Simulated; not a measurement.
# The I–V curve of a Ag/LiF/Ag junction, part 4 of 4

Wanted: I(V) for Ag/LiF/Ag. Both electrodes are Ag fcc(001); the barrier is LiF rock salt(001) (non-polar). In the first transport cell, after relaxation, the nearest pair of electrode and barrier is Ag–F at 2.96 Å, along the normal, too long for a bond, at the lower face and Ag–F at 2.96 Å, along the normal, too long for a bond, at the upper one. A gap without bonds adds to the barrier. All share a net of side 2.934 Å, which strains the lower electrode by +0.0 % and the barrier by +1.9 %, against typed lattice constants near PBE's. The first steps treat the bulk electrodes alone.

PBE DFT, plane waves, PAW files (the session's first sound run).

So far. Step 3 (Relaxation): The largest force component on a free atom ends at 0.0093 eV/Å. At one or more of this run's solves the program warned of density in the dipole ramp over its bound, where dipole, forces and levels can be off. Step 4 (Current under bias): All 5 points reached self-consistency. On every other mesh point the currents change by up to 11 %. The leads' potential repeats within 77 meV, on the large side, so longer leads could move the currents.

**5. T(E) of the junction**

This step: PBE DFT, plane waves, PAW files; ballistic transmission by layer matching between semi-infinite leads.

System of this step: Ag/LiF/Ag. The cell holds 24 atoms: 16 Ag, 4 F and 4 Li. Cell: a = 2.934 Å, b = 2.934 Å, c = 54.754 Å, α = 90.0°, β = 90.0°, γ = 90.0°. Regions: left electrode, 8 atoms (8 Ag); barrier, 8 atoms (4 F and 4 Li); right electrode, 8 atoms (8 Ag). Vacuum lies along c.

The relaxed core is set between ideal electrode layers (this cell holds 4 atomic planes between the electrodes; where that differs from the relaxed slab, whole periods were copied in or cut out without a new relaxation), which the solver continues as semi-infinite leads. A wide energy window on a coarse mesh (12×12) shows where the Fermi level lies against the barrier's bands; the projected density of states shows how far the metals' states reach in.

Input file input.yaml:

```yaml
crystal:
  lattice:
    - [2.934, 0.0, 0.0]
    - [0.0, 2.934, 0.0]
    - [0.0, 0.0, 54.7539313767]
  atoms:
    - { symbol: Ag, position: [0.5, 0.5, 0.1278447013] }
    - { symbol: Ag, position: [0.0, 0.0, 0.1655712331] }
    - { symbol: Ag, position: [0.5, 0.5, 0.2032977649] }
    - { symbol: Ag, position: [0.0, 0.0, 0.2410242967] }
    - { symbol: Ag, position: [0.5, 0.5, 0.2787508286] }
    - { symbol: Ag, position: [0.0, 0.0, 0.3164773604] }
    - { symbol: Ag, position: [0.5, 0.5, 0.3542038922] }
    - { symbol: Ag, position: [0.0, 0.0, 0.3909426678] }
    - { symbol: F, position: [0.0, 0.0, 0.4450039785] }
    - { symbol: Li, position: [0.5, 0.5, 0.4457437976] }
    - { symbol: F, position: [0.5, 0.5, 0.4817686619] }
    - { symbol: Li, position: [0.0, 0.0, 0.4816065017] }
    - { symbol: F, position: [0.0, 0.0, 0.5182313597] }
    - { symbol: Li, position: [0.5, 0.5, 0.5183935137] }
    - { symbol: F, position: [0.5, 0.5, 0.5549960371] }
    - { symbol: Li, position: [0.0, 0.0, 0.5542562211] }
    - { symbol: Ag, position: [0.5, 0.5, 0.6090573345] }
    - { symbol: Ag, position: [0.0, 0.0, 0.6457961078] }
    - { symbol: Ag, position: [0.5, 0.5, 0.6835226396] }
    - { symbol: Ag, position: [0.0, 0.0, 0.7212491714] }
    - { symbol: Ag, position: [0.5, 0.5, 0.7589757033] }
    - { symbol: Ag, position: [0.0, 0.0, 0.7967022351] }
    - { symbol: Ag, position: [0.5, 0.5, 0.8344287669] }
    - { symbol: Ag, position: [0.0, 0.0, 0.8721552987] }
kpoints:
  mp_grid: { grid: [10, 10, 1] }
scf:
  occupations: { method: fermi_dirac, width: 0.1 }
  max_iter: 150
hamiltonian:
  xc: pbe
output:
  transmission:
    kmesh: [12, 12]
    e_range: [-2, 3]
    de: 0.1
    leads: [[3, 4], [20, 21]]
  dos: { projected: true, e_range: [-6, 5], de: 0.05 }
  write_potential: true
  write_density: true
  volumetric_format: npy
```

Started as:

```console
$ dft run input.yaml --threads 4 --pin off --max-ram 20480MiB --backend cpu --events-out ev --progress --plain --runs-dir out
```

Numbers of over 12 decimals in the logs are rounded to 6 here.

The program printed:

```text
[...]
Crystal: 24 atoms, lattice volume = 471.341 Å³
Basis set: ecut = 420 eV, 9019 PW (Γ)
Bands: 207, of which v1, the nominal top of the filled ones, is band 172 counted from 1 (171 counted from 0)
Symmetry: 16 space group operations
[...]
k-points: 21 of 100
[...]
SCF iter   1: F=—  HF=-125511.448757 eV  |F-HF|=—  |Δ(HF+E_count)|=         —  Δρ=1.57e-3  dr2=3.16e-1  ethr=1.77e-3  ⟨swp⟩=5.4  Hψ=15459  notcnv=0  defer=337
[...]
SCF iter   8: F=-125511.439927 eV  HF=-125511.439927 eV  |F-HF|=9.34e-9  |Δ(HF+E_count)|=   5.55e-8  Δρ=1.88e-6  dr2=3.22e-8  ethr=2.91e-11  ⟨swp⟩=11.9  Hψ=17923  notcnv=0
SCF 1 converged in 8 iterations: F = -125511.439927 eV  dr2 = 3.22e-8
[...]
transmission: 112 of 1092 steps passed
transmission: 221 of 1092 steps passed
[...]
transmission: 1092 of 1092 steps passed
[...]
SCF converged after 8 iterations
Free energy (F): -125511.439927 eV
[...]
Internal energy: -125511.247481 eV  (E = F + TS)
E sigma→0 (E₀):  -125511.343704 eV
Entropy (-TS):   -0.192447 eV (-8.019 meV/atom)
Fermi energy:    9.606961 eV
[...]
--- Band table (eV; the first three rows and the last of 21) ---
  k-point 0: bands = [... 168 lower, 6.6422, 6.6422, 6.8073, 6.8073, 6.8073, 6.8073, 7.7665, 7.7677, ... 31 higher]
  k-point 1: bands = [... 168 lower, 6.7175, 6.7175, 6.7954, 6.7954, 7.0070, 7.0072, 8.1537, 8.1537, ... 31 higher]
  k-point 2: bands = [... 168 lower, 6.7219, 6.7219, 6.7324, 6.7324, 7.6445, 7.6458, 8.9173, 8.9183, ... 31 higher]
  k-point 20: bands = [... 168 lower, 12.2129, 12.2129, 12.2129, 12.2129, 13.2635, 13.2635, 13.2635, 13.2635, ... 31 higher]
--- Transmission ---
  basis      : 69 plane waves across, 39 finite elements along
  points     : 28, standing for a mesh of 12 x 12
  energies   : 51 from -2.000000 to 3.000000 eV about the Fermi level, 0.100000 eV apart; the leads are filled to 0.000000 eV, and channels, transmission and decay are at 0.000000 eV
  crystal 0  : Ag1, at the sites [3, 4], period 2.0657 Å, over 14.46 Å; its Hamiltonian steps by up to 9.9 meV
    offset         : up to 0.0000 Å between an atom of the period and one for which it stands
    channels       : 9.236111e-1 a spin
    conductance    : none, the energies end too early or step too widely for 300 K: set another output.transmission.e_range or a lower de, or, where they end at an eighth of basis.ecutwfc, a higher one
    slowest decay  : 0.0949 /Å at (0.4167, 0.4167)
[...]
channels       : 9.236111e-1 a spin
[...]
slowest decay  : 0.0920 /Å at (0.4167, 0.4167)
  junction   : crystal 0 to crystal 1, 13.53 to 39.83 Å
    transmission   : 9.216123e-7 a spin
[...]
```

Elapsed: 1.9 min, on 4 threads of Arm Neoverse V1, shared host; peak memory 3.3 GiB; 7.3 min of CPU time.

Numbers from this step:

```yaml
free_energy: -125511.4399 eV
fermi_energy: 9.607 eV
level_to_which_the_leads_are_filled: 0 eV from the Fermi level
transmission_at_the_fermi_level_a_spin_zone_mean: 9.22e-7
channels_of_the_lower_lead: 0.9236
channels_of_the_upper_lead: 0.9236
potential_step_in_the_lower_lead: 9.9 meV
potential_step_in_the_upper_lead: 13.5 meV
```

One spin. The transmission, zone mean by energy, zero at the Fermi level:

```tsv
energy (eV)	transmission, zone mean
-2.00	2.1e-6
-1.80	1.8e-6
-1.50	1.4e-6
-1.30	1.2e-6
-1.00	1.1e-6
-0.80	9.9e-7
-0.60	9.3e-7
-0.30	9.0e-7
-0.10	9.1e-7
0.00	9.2e-7
0.10	9.4e-7
0.40	1.0e-6
0.60	1.2e-6
0.90	1.5e-6
1.10	2.0e-6
1.30	2.9e-6
1.60	9.7e-6
1.80	5.4e-6
2.00	1.7e-5
2.30	4.9e-6
2.50	1.6e-6
2.80	2.1e-6
3.00	2.2e-6
```

One spin. Table of open channels, zone mean by energy, zero at the Fermi level:

```tsv
energy (eV)	lower lead	upper lead
-2.00	0.562	0.618
-1.80	0.646	0.646
-1.50	0.701	0.701
-1.30	0.757	0.757
-1.00	0.757	0.757
-0.80	0.812	0.812
-0.60	0.812	0.812
-0.30	0.868	0.868
-0.10	0.924	0.924
0.00	0.924	0.924
0.10	0.924	0.951
0.40	0.951	0.951
0.60	0.951	0.951
0.90	1.01	1.01
1.10	0.979	0.979
1.30	0.979	0.979
1.60	0.979	0.993
1.80	0.986	0.986
2.00	0.875	0.875
2.30	0.875	0.875
2.50	0.903	0.903
2.80	0.903	0.903
3.00	0.792	0.792
```

Transmission over k1 and k2. At 0.0000 eV from the Fermi level.

Ten even steps from '0' (0.00 × 1e-6) to '9' (8.16 × 1e-6):
```
000001210000
000000000000
000003530000
000023332000
010330103301
020531913502
010330103301
000023332000
000003530000
000000000000
000001210000
000000000000
```
Columns: k1 (b1) from -0.5 to 0.417; rows upwards: k2 (b2) from -0.5 to 0.417.

Open channels of the lower lead over k1 and k2. At 0.0000 eV from the Fermi level.

Ten even steps from '_' (0.00) to '@' (2.00):
```
____++++++++++++++++++__
__++++++++++++++++++++++
__++++++++++++++++++++++
@@++++++++++++++++++++++
@@++++++++++++++++++++++
__++++++++++++++++++++++
@@++++++++++++++++++++++
@@++++++++++++++++++++++
__++++++++++++++++++++++
__++++++++++++++++++++++
____++++++++++++++++++__
________@@@@__@@@@______
```
Columns: k1 (b1) from -0.5 to 0.417; rows upwards: k2 (b2) from -0.5 to 0.417.

Projected DOS an atom over height of the atomic layer and energy from the Fermi level. Layers: Ag Ag Ag Ag Ag Ag Ag Ag LiF LiF LiF LiF Ag Ag Ag Ag Ag Ag Ag Ag; projections on atoms miss part of the total, and the computed bands can run out at the top of the range; a column is the mean of 2 neighbouring layers, the last of those left over.

Values in states/eV, 22 rows by 10 columns, each cell a mean:
```
0.08 0.12 0.12 0.08 0.02 0.02 0.08 0.12 0.12 0.08
0.12 0.21 0.22 0.13 0.02 0.02 0.13 0.22 0.21 0.12
0.13 0.10 0.10 0.14 0.02 0.02 0.14 0.10 0.10 0.13
0.22 0.11 0.11 0.21 0.03 0.03 0.21 0.11 0.11 0.22
0.15 0.10 0.09 0.11 0.02 0.02 0.11 0.09 0.10 0.15
0.12 0.12 0.11 0.10 0.02 0.02 0.10 0.11 0.12 0.12
0.16 0.15 0.15 0.14 0.02 0.02 0.14 0.15 0.15 0.16
0.17 0.14 0.14 0.15 0.02 0.02 0.15 0.14 0.14 0.17
0.21 0.15 0.15 0.19 0.01 0.01 0.19 0.15 0.15 0.21
0.23 0.17 0.17 0.21 0.01 0.01 0.21 0.17 0.17 0.23
0.25 0.22 0.21 0.23 0.01 0.01 0.23 0.21 0.22 0.25
0.24 0.24 0.24 0.23 0.01 0.01 0.23 0.24 0.24 0.24
0.24 0.23 0.23 0.23 0.01 0.01 0.23 0.23 0.23 0.24
0.22 0.22 0.22 0.22 0.01 0.01 0.22 0.22 0.22 0.22
0.25 0.26 0.26 0.24 0.01 0.01 0.24 0.26 0.26 0.25
1.38 1.72 1.72 1.40 0.01 0.01 1.40 1.72 1.72 1.38
4.18 3.10 3.08 4.04 0.03 0.03 4.04 3.08 3.10 4.18
3.64 3.30 3.32 3.31 0.04 0.04 3.31 3.32 3.30 3.64
3.55 3.53 3.48 3.54 0.93 0.93 3.54 3.48 3.53 3.55
2.88 2.98 3.04 2.76 1.82 1.82 2.76 3.04 2.98 2.88
2.90 2.40 2.41 2.98 1.16 1.16 2.98 2.41 2.40 2.90
1.74 3.09 3.05 2.19 0.82 0.82 2.19 3.05 3.09 1.74
```
Columns: height of the atomic layer (Å) from 8.03 to 46.7 (not evenly spaced); rows upwards: energy from the Fermi level (eV) from -6 to 5.

At the Fermi level the transmission is 9.2e-7, as a zone mean for one spin on this coarse mesh. At the Fermi level the layers of this cell's barrier hold from 6.8e-4 to 0.023 states an eV and atom. In the worse lead the potential repeats within 14 meV, which the program lets pass.

**6. The same cell, other settings**

This step: PBE DFT, plane waves, PAW files; current against voltage, self-consistent between two reservoirs; changed: kpoints.mp_grid.kspacing = 0.3.

System of this step: Ag/LiF/Ag. The cell holds 30 atoms: 22 Ag, 4 F and 4 Li. Its edges and angles: a = 2.934 Å, b = 2.934 Å, c = 67.148 Å, α = 90.0°, β = 90.0°, γ = 90.0°. Regions: left electrode, 11 atoms (11 Ag); barrier, 8 atoms (4 F and 4 Li); right electrode, 11 atoms (11 Ag). Vacuum lies along c.

The setting was drawn as a possible misstep, on purpose. Where the input is shown as a difference, that is against the step before, not the twin.

Input file input.yaml:

```yaml
crystal:
  lattice:
    - [2.934, 0.0, 0.0]
    - [0.0, 2.934, 0.0]
    - [0.0, 0.0, 67.1479869834]
  atoms:
    - { symbol: Ag, position: [0.0, 0.0, 0.1042473545] }
    - { symbol: Ag, position: [0.5, 0.5, 0.1350103904] }
    - { symbol: Ag, position: [0.0, 0.0, 0.1657734263] }
    - { symbol: Ag, position: [0.5, 0.5, 0.1965364622] }
    - { symbol: Ag, position: [0.0, 0.0, 0.2272994981] }
    - { symbol: Ag, position: [0.5, 0.5, 0.258062534] }
    - { symbol: Ag, position: [0.0, 0.0, 0.2888255699] }
    - { symbol: Ag, position: [0.5, 0.5, 0.3195886058] }
    - { symbol: Ag, position: [0.0, 0.0, 0.3503516417] }
    - { symbol: Ag, position: [0.5, 0.5, 0.3811146776] }
    - { symbol: Ag, position: [0.0, 0.0, 0.4110722755] }
    - { symbol: F, position: [0.0, 0.0, 0.455155046] }
    - { symbol: Li, position: [0.5, 0.5, 0.4557583106] }
    - { symbol: F, position: [0.5, 0.5, 0.4851337697] }
    - { symbol: Li, position: [0.0, 0.0, 0.4850015408] }
    - { symbol: F, position: [0.0, 0.0, 0.5148662478] }
    - { symbol: Li, position: [0.5, 0.5, 0.5149984717] }
    - { symbol: F, position: [0.5, 0.5, 0.5448449667] }
    - { symbol: Li, position: [0.0, 0.0, 0.5442417047] }
    - { symbol: Ag, position: [0.5, 0.5, 0.5889277264] }
    - { symbol: Ag, position: [0.0, 0.0, 0.6188853224] }
    - { symbol: Ag, position: [0.5, 0.5, 0.6496483583] }
    - { symbol: Ag, position: [0.0, 0.0, 0.6804113942] }
    - { symbol: Ag, position: [0.5, 0.5, 0.7111744301] }
    - { symbol: Ag, position: [0.0, 0.0, 0.741937466] }
    - { symbol: Ag, position: [0.5, 0.5, 0.7727005019] }
    - { symbol: Ag, position: [0.0, 0.0, 0.8034635378] }
    - { symbol: Ag, position: [0.5, 0.5, 0.8342265737] }
    - { symbol: Ag, position: [0.0, 0.0, 0.8649896096] }
    - { symbol: Ag, position: [0.5, 0.5, 0.8957526455] }
kpoints:
  mp_grid: { grid: [10, 10, 1], kspacing: 0.3 }
scf:
  occupations: { method: fermi_dirac, width: 0.1 }
  max_iter: 150
hamiltonian:
  xc: pbe
output:
  current_voltage:
    bias: [0.2, 0.5, 1.2, 2.0]
    kmesh: [18, 18]
    leads: [[4, 5], [24, 25]]
    electrode_ends: [10, 19]
  write_potential: true
  write_density: true
  volumetric_format: npy
```

The program printed:

```text
Error: invalid value for `kpoints.mp_grid.kspacing`: mutually exclusive with `grid` — set one or the other
```

The job ended after 0.05 s (4 threads; peak memory 0.075 GiB).

The input was rejected at the start.

The program's message: “Error: invalid value for `kpoints.mp_grid.kspacing`: mutually exclusive with `grid` — set one or the other”

The change that led to it: kpoints.mp_grid.kspacing = 0.3.

**7. Outcome**

```yaml
conductance_at_zero_bias: 8.5e8 S/m²
current_density_at_plus_0p2_v: 1.7e8 A/m²
current_density_at_plus_0p5_v: 4.3e8 A/m²
current_density_at_plus_1p2_v: 1.0e9 A/m²
current_density_at_plus_2_v: 1.8e9 A/m²
```

What this shows: At 2 V the junction carries 1.8e9 A/m². Against the linear law (zero-bias conductance times bias) the currents are 1.0 (+0.2 V), 1.0 (+0.5 V), 0.99 (+1.2 V) and 1.1 (+2 V) times as large. At the Fermi level the layers of the barrier in the wide-window run (4 planes) hold from 6.8e-4 to 0.023 states an eV and atom. On every other mesh point the current differs by up to 11 %, and the leads' misfit reaches 77 meV; ratios near 1 within such errors aren't resolved. Between 100 and 100 % of the bias drops across the junction. No spin-orbit coupling, phonons, disorder or image charges enter; the interfaces are ordered, one cell wide and lattice-matched by strain. Semilocal gaps are too small, which can bring a band edge of the barrier nearer to the Fermi level than it is.

[Logs are printed without paths, hosts, clocks, repeated set-up lines and the standing remarks that a program may print on its own settings, such as how far it seeks lower states.]

[Hosts, paths, dates, database ids (printed as entryN), source tags and the programs' standing remarks are cut or masked in the printed files.]
